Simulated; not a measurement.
# What SiS2 (model cell, started as fluorite) distorts into

Wanted: the energy along a soft mode of SiS2 (model cell, started as fluorite) and the structure at the end.

Program: an electronic-structure code. Level of theory: DFT PBEsol, scalar-relativistic, plane waves, PAW. Results are calculated unless marked as measured.

The structure was built from a prototype and need not be the compound's stable phase.

## (1) Starting point

Symmetry: Fm-3m, No. 225, cubic system. The conventional cell has a = 5.840 Å, b = 5.840 Å, c = 5.840 Å, α = 90.00°, β = 90.00°, γ = 90.00°. Nearest to Si lie 8 S at 2.53 Å. Nearest to S lie 4 Si at 2.53 Å. Farther neighbours and most contacts between anions are not listed.

## (2) Phonons on a q mesh

The cell comes from relaxations at this level that are not shown. Stability and thermal properties need the whole zone. Linear response on a 4×4×4 q mesh gives force constants as far as a supercell of that size would.

Input file input.yaml:

```yaml
crystal:
  lattice:
    - [0.0, 2.9201004363, 2.9201004363]
    - [2.9201004363, 0.0, 2.9201004363]
    - [2.9201004363, 2.9201004363, 0.0]
  atoms:
    - { symbol: Si, position: [0.0, 0.0, 0.0] }
    - { symbol: S, position: [0.25, 0.25, 0.25] }
    - { symbol: S, position: [0.75, 0.75, 0.75] }
kpoints:
  mp_grid: { grid: [12, 12, 12] }
hamiltonian:
  xc: pbesol
scf:
  occupations: { method: methfessel_paxton, width: 0.15 }
output:
  eigenvalues: true
phonons:
  method: dfpt
  qmesh: [4, 4, 4]
  temperatures: { t_max: 1000, t_step: 50 }
  qpath:
    path:
      - [[0.0, 0.0, 0.0], [0.5, 0.0, 0.5], [0.625, 0.25, 0.625]]
      - [[0.375, 0.375, 0.75], [0.0, 0.0, 0.0], [0.5, 0.5, 0.5], [0.5, 0.25, 0.75], [0.5, 0.0, 0.5]]
    npoints: 10
```

Run with:

```bash
$ dft run input.yaml --threads 4 --pin off --max-ram 7168MiB --backend cpu --events-out ev --progress --plain --runs-dir out
```

Numbers of over 12 decimals in the logs are rounded to 6 here.

Log:

```text
Warning: phonons: the dynamical matrix that this run interpolates holds no multipole term above the dipole-dipole one, and a site of this crystal is no centre of inversion, so its interpolated transverse optical and acoustic branches and sound speeds can stay off near Gamma, and the density of states and the thermodynamics with them. What a run solves at a wave vector of phonons.qpoints, Gamma apart, where the deck admits one, is free of this, and under fd what a larger phonons.supercell samples
Engine: dft, x86_64-unknown-linux-gnu
Pseudopotentials: kind: paw
Pseudopotential: Si, paw, valence charge 4, recommended cutoff 420 eV (normal), Si.paw
Pseudopotential: S, paw, valence charge 6, recommended cutoff 420 eV (normal), S.paw
Functional definition: PBEsol
  exchange = pbesol_x
  correlation = pbesol_c
Crystal: 3 atoms, lattice volume = 49.799 Å³
Basis set: ecut = 420 eV, 941 PW (Γ), exchange–correlation on 60×60×60 points (8 copies of the dense FFT grid, shifted against one another)
Bands: 12, of which v1, the nominal top of the filled ones, is band 8 counted from 1 (7 counted from 0)
Symmetry: 48 space group operations
k-points: 72 of 1728
Non-local potential: Si, projectors of the file, l = 0: 2, l = 1: 2, l = 2: 2
Non-local potential: S, projectors of the file, l = 0: 2, l = 1: 2, l = 2: 2
PAW form: soft (Blöchl's): semilocal exchange-correlation on the pseudo side does not see the compensation charge
PAW frozen core: Si, regenerated for the run's functional, and the local potential with it (the file was generated under x = pbe(κ = 0.804, μ = 0.219515), c = pbe(β = 0.066725))
PAW frozen core: S, regenerated for the run's functional, and the local potential with it (the file was generated under x = pbe(κ = 0.804, μ = 0.219515), c = pbe(β = 0.066725))
PAW one-centre angular grid: Si, 110 points (default); XC on 64 Gauss nodes
PAW one-centre angular grid: S, 110 points (default); XC on 64 Gauss nodes
Initial density: superposition of atomic densities (neutral atoms: chi_scale 0, normalization atom), corrected by the library's trained network
Initial wavefunctions: pseudopotential atomic-orbital guess
Functional: x = pbesol(κ = 0.804, μ = 0.123457), c = pbesol(β = 0.046)
SCF iter   1: F=—  HF=-2390.432629 eV  |F-HF|=—  |Δ(HF+E_count)|=         —  Δρ=5.95e-3  dr2=2.30e-2  ethr=1.77e-3  ⟨swp⟩=5.4  Hψ=5661  notcnv=0
preconditioner: auto → Kerker (q_TF=auto, 2.258 Å⁻¹)  [metal: Δε(μ)=0.012 eV  Ē_g=9.721 eV  σ=0.150 eV  W_gap=0.07  n_scr=14 (ndim 8)  ℏωp=21.0 eV  f_vac=0.002  D(μ)=2.00/eV (n_scr^D=14)]
SCF iter   2: F=—  HF=-2390.428010 eV  |F-HF|=—  |Δ(HF+E_count)|=   4.62e-3  S|Δr|=    0.00e0  Δρ=3.59e-3  dr2=9.20e-3  ethr=1.44e-4  ⟨swp⟩=1.0  Hψ=1443  notcnv=0
SCF iter   3: F=—  HF=-2390.425716 eV  |F-HF|=—  |Δ(HF+E_count)|=   2.29e-3  S|Δr|=    0.00e0  Δρ=6.08e-4  dr2=2.86e-4  ethr=5.75e-5  ⟨swp⟩=2.8  Hψ=1457  notcnv=0
SCF iter   4: F=—  HF=-2390.425804 eV  |F-HF|=—  |Δ(HF+E_count)|=   8.77e-5  S|Δr|=    0.00e0  Δρ=2.32e-4  dr2=5.10e-5  ethr=1.78e-6  ⟨swp⟩=2.4  Hψ=1301  notcnv=0
SCF iter   5: F=—  HF=-2390.425822 eV  |F-HF|=—  |Δ(HF+E_count)|=   1.76e-5  S|Δr|=    0.00e0  Δρ=5.76e-5  dr2=1.48e-6  ethr=3.19e-7  ⟨swp⟩=2.6  Hψ=1442  notcnv=0
SCF iter   6: F=—  HF=-2390.425825 eV  |F-HF|=—  |Δ(HF+E_count)|=   3.29e-6  S|Δr|=    0.00e0  Δρ=9.58e-6  dr2=4.36e-8  ethr=9.22e-9  ⟨swp⟩=2.2  Hψ=1401  notcnv=0
SCF iter   7: F=—  HF=-2390.425825 eV  |F-HF|=—  |Δ(HF+E_count)|=   9.43e-8  S|Δr|=    0.00e0  Δρ=1.05e-6  dr2=5.38e-10  ethr=2.72e-10  ⟨swp⟩=2.2  Hψ=1449  notcnv=0
SCF iter   8: F=-2390.425825 eV  HF=-2390.425825 eV  |F-HF|=4.55e-13  |Δ(HF+E_count)|=   1.16e-9  S|Δr|=    0.00e0  Δρ=9.07e-8  dr2=5.12e-12  ethr=1.00e-12  ⟨swp⟩=4.8  Hψ=4541  notcnv=0
SCF 1 converged in 8 iterations: F = -2390.425825 eV  dr2 = 5.12e-12
  greatest PAW one-centre occupation: 0.876 electrons in one spin orbital (limit 2), on the S atom at site 2 (counted from 0), in its partial waves of l = 0
Initial density: read from a saved state, or passed on in memory by an earlier SCF of this step, an earlier step, the calling program or the single point that the run made first
iter 1 solved again at ethr=2.64e-7 eV; its pass at ethr=3.10e-3 eV (dr2=4.23e-5 eV) is discarded
SCF iter   1: F=—  HF=-2390.425824 eV  |F-HF|=—  |Δ(HF+E_count)|=         —  Δρ=3.02e-7  dr2=3.36e-11  ethr=2.64e-7  ⟨swp⟩=3.1  Hψ=8292  notcnv=0
eigensolver tolerance schedule: the retry pair's looser diagonalisation over-reported the residual by 1255924.23 of it (diagonalisation noise at an unbounded share of the residual, at the tolerance the schedule requests for it); recorded, not acted on — ethr = c·dr2/N_el stays at c = 1.0e-1
preconditioner: auto → Kerker (q_TF=auto, 2.258 Å⁻¹)  [metal: Δε(μ)=0.007 eV  Ē_g=9.748 eV  σ=0.150 eV  W_gap=0.04  n_scr=14 (ndim 8)  ℏωp=21.0 eV  f_vac=0.000  D(μ)=2.15/eV (n_scr^D=14)]
SCF iter   2: F=—  HF=-2390.425825 eV  |F-HF|=—  |Δ(HF+E_count)|=   1.43e-6  S|Δr|=    0.00e0  Δρ=1.57e-7  dr2=1.08e-11  ethr=1.00e-12  ⟨swp⟩=3.4  Hψ=2102  notcnv=0
SCF iter   3: F=-2390.425825 eV  HF=-2390.425825 eV  |F-HF|=2.73e-12  |Δ(HF+E_count)|=  2.73e-12  S|Δr|=    0.00e0  Δρ=1.13e-7  dr2=5.96e-12  ethr=1.00e-12  ⟨swp⟩=3.2  Hψ=2446  notcnv=0
SCF 2 converged in 3 iterations: F = -2390.425825 eV  dr2 = 5.96e-12
phonons: the bands overlap, so this run is a metal and interpolates without the dipole-dipole term. If the crystal is really an insulator or semiconductor, its LO-TO splitting is missing
NSCF: frozen V_eff on 72 k-points
NSCF: frozen V_eff on 163 k-points
DFPT response loops at q = (0, 0, 0) (fractional): preconditioner auto → Kerker (q_TF=auto, 2.258 Å⁻¹) (partly filled bands, converged f_vac=0.000); β = 1.00, the filter's whole step (`scf.mixing.beta` (0.50) is not read by the response loops under this deck's `scf.mixing.preconditioner`; to damp them name `kerker` or `kerker_dos`, under which they read `scf.mixing.beta`, and type it under 1.00, their step now; both keys bind the ground state too); Broyden in place of MSR1
NSCF: frozen V_eff on 1872 k-points
DFPT response loops at q = (0, 0, 0.25) (fractional): mixed as the last ones told, above
NSCF: frozen V_eff on 952 k-points
DFPT response loops at q = (0, 0, -0.5) (fractional): mixed as the last ones told, above
NSCF: frozen V_eff on 1020 k-points
DFPT response loops at q = (0, 0.25, 0.25) (fractional): mixed as the last ones told, above
NSCF: frozen V_eff on 3456 k-points
DFPT response loops at q = (0, 0.25, -0.5) (fractional): mixed as the last ones told, above
NSCF: frozen V_eff on 1872 k-points
DFPT response loops at q = (0, 0.25, -0.25) (fractional): mixed as the last ones told, above
NSCF: frozen V_eff on 560 k-points
DFPT response loops at q = (0, -0.5, -0.5) (fractional): mixed as the last ones told, above
NSCF: frozen V_eff on 1020 k-points
DFPT response loops at q = (0.25, -0.5, -0.25) (fractional): mixed as the last ones told, above
SCF converged after 8 iterations
Stability not checked: this state was not tested for a lower state beside it, because cold or Methfessel-Paxton smearing, or corrected tetrahedra, fill the levels in a way that the test cannot read (fill_not_monotonic; see scf.lower_state_search)
Free energy (F): -2390.425825 eV
Harris-Foulkes:  -2390.425825 eV  (|F-HF|=4.55e-13)
Internal energy: -2390.425123 eV  (E = F + TS)
E sigma→0 (E₀):  -2390.425650 eV
Entropy (-TS):   -0.000702 eV (-0.234 meV/atom)
Fermi energy:    8.569182 eV
--- Per-component energies (eV) ---
  E_band       = 33.848360
  E_kinetic    = 254.139288
  E_local      = -180.288534  (includes V_loc(G=0)·N_el)
  E_nonlocal   = 82.621328
  E_hartree    = 55.654193
  E_xc         = -247.436936
  E_vxc        = -222.300478  (∫ρ·V_xc dr)
  E_paw        = -1666.237946  (= ΣΔE_a)
  E_vpaw       = -11.631655  (= ΣTr[D̂ρ^β])
  E_aug_tail   = 0.000010  (compensation charges beyond the density's cutoff)
  E_ewald      = -689.031986
  E_core_change = 0.155459  (= ΣΔE_core)
  E_smearing   = -0.000702  (= −TS)
  E_closure    = -0.000000  (closes the sum)
  Σ components = -2390.425825   (vs F -2390.425825, Δ=0.00e0)
--- Band table (eV; the first three rows and the last of 72) ---
  k-point 0: bands = [... 4 lower, 4.1302, 6.2931, 6.2931, 6.2931, 6.4135, 10.1726, 10.1726, 10.1726]
  k-point 1: bands = [... 4 lower, 4.0982, 5.4093, 6.2471, 6.2471, 7.6639, 10.1880, 10.1880, 10.2115]
  k-point 2: bands = [... 4 lower, 4.0255, 5.0988, 6.0838, 6.0838, 8.9090, 10.3675, 10.3675, 10.5676]
  k-point 71: bands = [... 4 lower, 4.7236, 4.7236, 8.5382, 8.9478, 9.4514, 11.0321, 13.9885, 13.9885]
--- Phonons (Γ-DFPT): 2 representative perturbations + reference (Σ response iterations 6) ---
  ASR residual: 2.742e-5 → 0.000e0 eV/Å²; symmetrization residual: 9.976e-7 eV/Å²
  ASR residual per site (eV/Å²): 1.48e-5 2.74e-5 2.74e-5
  Γ frequencies (cm⁻¹): 0.00 0.00 0.00 100.52 100.52 100.52 216.49 216.49 216.49
--- Phonons (arbitrary-q DFPT): 8 irreducible q on the 4×4×4 mesh ---
  q = [0.0000, 0.0000, 0.0000] (star 1, of the zone-centre solve; hermiticity 6.78e-7, symmetrization 1.24e-14): 0.00 0.00 0.00 100.52 100.52 100.52 216.49 216.49 216.49
  q = [0.0000, 0.0000, 0.2500] (star 8, 2 solved perturbations on 936 of 1728 k-point pairs; hermiticity 7.37e-7, symmetrization 1.56e-13): -129.76 -40.28 -40.28 -29.37 44.85 44.85 129.83 163.12 163.12
  q = [0.0000, 0.0000, -0.5000] (star 4, 2 solved perturbations on 476 of 1728 k-point pairs; hermiticity 1.06e-6, symmetrization 1.48e-13): -149.82 -12.32 -12.32 89.19 98.55 98.55 162.24 162.24 164.07
  q = [0.0000, 0.2500, 0.2500] (star 6, 4 solved perturbations in 1608 linear systems a pass and spin channel, the states on 510 of 1728 k-point pairs; hermiticity 6.50e-7, symmetrization 5.65e-14): -96.31 -96.31 -95.62 11.11 11.11 76.80 111.44 209.39 209.39
  q = [0.0000, 0.2500, -0.5000] (star 24, 4 solved perturbations in 5328 linear systems a pass and spin channel, the states on 1728 of 1728 k-point pairs; hermiticity 1.90e-7, symmetrization 2.27e-14): -261.59 -168.20 -123.83 -44.93 63.13 119.61 167.75 193.23 209.93
  q = [0.0000, 0.2500, -0.2500] (star 12, 4 solved perturbations in 2892 linear systems a pass and spin channel, the states on 936 of 1728 k-point pairs; hermiticity 3.78e-7, symmetrization 4.30e-14): -152.20 -99.67 -21.57 25.02 97.88 117.25 121.01 146.07 211.36
  q = [0.0000, -0.5000, -0.5000] (star 3, 4 solved perturbations in 886 linear systems a pass and spin channel, the states on 280 of 1728 k-point pairs; hermiticity 5.70e-8, symmetrization 1.48e-14): -370.06 -141.23 -141.23 -85.19 -85.19 110.29 200.21 200.21 223.19
  q = [0.2500, -0.5000, -0.2500] (star 6, 4 solved perturbations in 1544 linear systems a pass and spin channel, the states on 510 of 1728 k-point pairs; hermiticity 2.00e-7, symmetrization 3.33e-14): -268.13 -176.99 -81.07 81.26 81.26 100.06 100.06 189.80 191.59
  sum rule: each row above includes the acoustic sum rule's correction from the zone centre's row sums; it moved no ω² by more than (0.48 cm⁻¹)²
  mesh force constants: q→R imaginary residual 2.44e-17; ASR residual 2.742e-5 → 0.000e0 eV/Å²; symmetrization residual 7.772e-16 eV/Å²
  interpolated dispersion: 62 rows × 9 modes
  density of states and harmonic sums: on the 20×20×20 q-mesh, interpolated from the force constants of a 4×4×4 supercell (no non-analytic term)
  largest difference from the sums on the solved wave vectors: F 1.25e-2 eV, S 1.28e-5 and C_V 2.35e-6 eV/K
  zero-point energy: 0.044620 eV/cell   skipped modes (ω ≤ 0): 915, of them read as no rigid motion or as one in doubt: 912 (3.586e0 modes/cell left out, lowest -370.06 cm⁻¹)   left out of the sums: 3.98e-1 of the cell's modes: C_V's classical limit lies that fraction below 3 k_B per atom; for a crystal, a wire or a layer, F and S can be off by more, and a phonons.interpolated_qmesh denser along its periods is the remedy for the sampling
```

It took 76 s on 4 threads of AMD EPYC 9R45, shared host; peak memory 2.4 GiB; 4.8 min of CPU time.

This step gave:

```yaml
volume_per_atom: 16.60 Å³
gap_on_the_k_mesh: 0 eV
sum_rule_residual_before_enforcement: 2.74e-5 eV/Å²
lowest_frequency_on_the_path: -370.1 cm⁻¹
point_group: m-3m
highest_frequency_on_the_path_or_at_a_solved_wavevector: 223.2 cm⁻¹
highest_optical_mode_at_the_zone_centre_no_lo_to_term: 216.5 cm⁻¹
lowest_optical_zone_centre_mode: 100.5 cm⁻¹
lowest_mode_on_the_q_mesh_acoustic_modes_at_gamma_apart: -370.1 cm⁻¹
```

Frequencies (cm⁻¹) solved at each irreducible wavevector; negative means imaginary. Frequencies by wavevector, by row:

```csv
q in reciprocal lattice units,star,mode 1,mode 2,mode 3,mode 4,mode 5,mode 6,mode 7,mode 8,mode 9
0 0 0,1,0,0,0,100.5,100.5,100.5,216.5,216.5,216.5
0 0 0.25,8,-129.8,-40.3,-40.3,-29.4,44.9,44.9,129.8,163.1,163.1
0 0 -0.5,4,-149.8,-12.3,-12.3,89.2,98.5,98.5,162.2,162.2,164.1
0 0.25 0.25,6,-96.3,-96.3,-95.6,11.1,11.1,76.8,111.4,209.4,209.4
0 0.25 -0.5,24,-261.6,-168.2,-123.8,-44.9,63.1,119.6,167.8,193.2,209.9
0 0.25 -0.25,12,-152.2,-99.7,-21.6,25,97.9,117.2,121,146.1,211.4
0 -0.5 -0.5,3,-370.1,-141.2,-141.2,-85.2,-85.2,110.3,200.2,200.2,223.2
0.25 -0.5 -0.25,6,-268.1,-177,-81.1,81.3,81.3,100.1,100.1,189.8,191.6
```

Interpolated from a 4×4×4 q mesh. The phonon branches at the labelled points (cm⁻¹):

```csv
point,branch 1,branch 2,branch 3,branch 4,branch 5,branch 6,branch 7,branch 8,branch 9
Γ,0,0,0,100,100,100,216,216,216
halfway,-96,-96,-96,11,11,77,111,209,209
X,-370,-141,-141,-85,-85,110,200,200,223
halfway,-352,-155,-138,-83,-70,116,191,193,217
U,-302,-158,-119,-72,36,116,165,181,212
jump to K,-302,-158,-119,-72,36,116,165,181,212
halfway,-100,-93,-83,45,99,103,130,143,182
Γ,0,0,0,100,100,100,216,216,216
halfway,-130,-40,-40,-29,45,45,130,163,163
L,-150,-12,-12,89,99,99,162,162,164
halfway,-212,-175,-43,64,80,110,127,185,212
W,-268,-177,-81,81,81,100,100,190,192
halfway,-333,-149,-141,-83,-50,114,184,188,210
X,-370,-141,-141,-85,-85,110,200,200,223
```

The phonon branches as a text plot (rows in cm⁻¹):

```
    211 |**    *****************    ******          *****   *****
    186 |  ****  *     *****    * ***    **       **************
    161 |   *   *        ** ***  ***      **********        *
    137 |                  **  ***         ****     ***    *
    112 |*   *** ****************     **           ******** *****
     87 | ** ****           *** ******  **     *************
     63 |   *              *      ***    ***  **  *  ***   *
     38 |    **           *  ****         ****     **      **
     13 | **   *             **  *****  *     *   **
    -12 |*               *           *****    ***** *
    -36 | * *   *           *     ***    *****       **      *
    -61 |  ****  ***   ** **   * *        *            **     *
    -86 |      *    ****** *   ** **               *     ********
   -111 |                 * *** **         *                *
   -135 |       **  ****** *   *            **      *        ****
   -160 |         **   ****  **               ********      **
   -185 |                                            *******
   -209 |       *           *                         *
   -234 |                                              *
   -259 |                  *                            ***
   -284 |        *                                         *
   -308 |                **                                 **
   -333 |         **    *
   -358 |           ****                                      ***
         Γ           X  U|K            Γ         L        W     X
```

Symmetry leaves 8 wavevectors to solve. The lowest mode among them, the acoustic zeros apart, lies at q = (0, -0.5, -0.5) and is imaginary, 370.1i cm⁻¹, so the energy falls along it.

## (3) The mode frozen in, largest atomic shift 0 Å

The mode followed lies at q = (0, -0.5, -0.5) with frequency 370.1i cm⁻¹, the softest among the wavevectors solved. At small amplitude the distorted cell has space group no. 137 by a symmetry search on the positions. The undistorted cell that holds it gives the zero of energy on the same k mesh.

System of this step: SiS2 (model cell, started as fluorite). The structure is cubic, space group Fm-3m (No. 225). Conventional cell: a = 5.840 Å, b = 5.840 Å, c = 5.840 Å, α = 90.00°, β = 90.00°, γ = 90.00°. Nearest to Si lie 8 S at 2.53 Å. S has 4 Si at 2.53 Å nearest. Farther neighbours and most contacts between anions are not listed.

Input file input.yaml:

```yaml
crystal:
  lattice:
    - [0.0, -2.9201004363, -2.9201004363]
    - [0.0, 2.9201004363, -2.9201004363]
    - [5.8402008726, 0.0, 0.0]
  atoms:
    - { symbol: Si, position: [0.5, 0.5, 0.5] }
    - { symbol: Si, position: [0.0, 0.0, 0.0] }
    - { symbol: S, position: [0.0, 0.5, 0.75] }
    - { symbol: S, position: [0.5, 0.0, 0.25] }
    - { symbol: S, position: [0.0, 0.5, 0.25] }
    - { symbol: S, position: [0.5, 0.0, 0.75] }
kpoints:
  mp_grid: { grid: [8, 8, 6] }
hamiltonian:
  xc: pbesol
scf:
  occupations: { method: methfessel_paxton, width: 0.15 }
output:
  forces: true
  stress: true
  eigenvalues: true
```

Log:

```text
[...]
Crystal: 6 atoms, lattice volume = 99.599 Å³
Basis set: ecut = 420 eV, 1923 PW (Γ), exchange–correlation on 60×60×80 points (8 copies of the dense FFT grid, shifted against one another)
Bands: 22, of which v1, the nominal top of the filled ones, is band 16 counted from 1 (15 counted from 0)
Symmetry: 32 space group operations
[...]
k-points: 60 of 384
[...]
k-point 0: bands = [... 12 lower, 6.2987, 6.4078, 6.5726, 8.6901, 8.6901, 9.8533, 10.1788, 10.1788, ... 2 higher]
  k-point 1: bands = [... 12 lower, 6.5701, 6.6816, 7.5609, 8.5421, 8.5421, 9.2993, 9.8118, 10.4439, ... 2 higher]
  k-point 2: bands = [... 12 lower, 7.1054, 7.1054, 7.9554, 8.0479, 8.1611, 8.1611, 9.7264, 11.2026, ... 2 higher]
  k-point 59: bands = [... 12 lower, 8.5418, 8.5418, 8.9651, 8.9651, 9.4706, 9.4706, 11.0314, 11.0314, ... 2 higher]
[key lines of the parts left out:]
SCF converged after 6 iterations
Free energy (F): -4780.858224 eV
Fermi energy:    8.575292 eV
P = ⅓ Tr σ = 0.0723 GPa (0.723 kbar)
```

Elapsed: 0.65 s, on 4 threads; peak memory 0.49 GiB.

Numbers from this step:

* pressure: 0.07226 GPa
* energy from the undistorted cell: 0 meV/atom

The run ends at a pressure of 0.07 GPa.

## (4) The mode frozen in, largest atomic shift 0.45 Å

The atoms are moved along the unstable eigenvector, the largest shift by 0.45 Å, with the cell fixed.

input.yaml, the sections that differ from step 3:

```yaml
crystal:
  lattice:
    - [0.0, -2.9201004363, -2.9201004363]
    - [0.0, 2.9201004363, -2.9201004363]
    - [5.8402008726, 0.0, 0.0]
  atoms:
    - { symbol: Si, position: [0.5, 0.5, 0.5] }
    - { symbol: Si, position: [0.0, 0.0, 0.0] }
    - { symbol: S, position: [0.0, 0.5, 0.8270521442] }
    - { symbol: S, position: [0.5, 0.0, 0.1729478558] }
    - { symbol: S, position: [0.0, 0.5, 0.3270521442] }
    - { symbol: S, position: [0.5, 0.0, 0.6729478558] }
# kpoints, hamiltonian, scf, output: as in step 3
```

Log:

```text
[...]
Crystal: 6 atoms, lattice volume = 99.599 Å³
Basis set: ecut = 420 eV, 1923 PW (Γ), exchange–correlation on 60×60×80 points (8 copies of the dense FFT grid, shifted against one another)
Bands: 22, of which v1, the nominal top of the filled ones, is band 16 counted from 1 (15 counted from 0)
Symmetry: 16 space group operations
[...]
k-points: 60 of 384
[...]
k-point 0: bands = [... 12 lower, 6.0631, 6.3952, 7.2798, 8.1438, 8.1438, 8.6361, 10.1522, 12.1301, ... 2 higher]
  k-point 1: bands = [... 12 lower, 5.3329, 6.5097, 7.8902, 8.1853, 8.1853, 8.3710, 9.7371, 11.9348, ... 2 higher]
  k-point 2: bands = [... 12 lower, 5.7933, 6.8543, 7.3155, 8.1899, 8.2600, 8.2600, 9.6214, 11.2447, ... 2 higher]
  k-point 59: bands = [... 12 lower, 6.8723, 6.8723, 7.5049, 7.5049, 11.7620, 11.7620, 12.4392, 12.4392, ... 2 higher]
[key lines of the parts left out:]
SCF converged after 7 iterations
Free energy (F): -4782.847277 eV
Fermi energy:    8.240155 eV
P = ⅓ Tr σ = -0.1709 GPa (-1.709 kbar)
```

Elapsed: 0.7 s, on 4 threads; peak memory 0.5 GiB.

Numbers from this step:

```
pressure                         : -0.1709 GPa
energy from the undistorted cell : -331.4 meV/atom
```

The energy, extrapolated to zero smearing, is -331.41 meV/atom against the undistorted cell.

The run ends at a pressure of -0.17 GPa, with forces up to 0.31 eV/Å.

(Part 1 of 3 ends here.)

[Logs are printed without paths, hosts, clocks, repeated set-up lines and the standing remarks that a program may print on its own settings, such as how far it seeks lower states.]

[Hosts, paths, dates, database ids (printed as entryN), source tags and the programs' standing remarks are cut or masked in the printed files.]
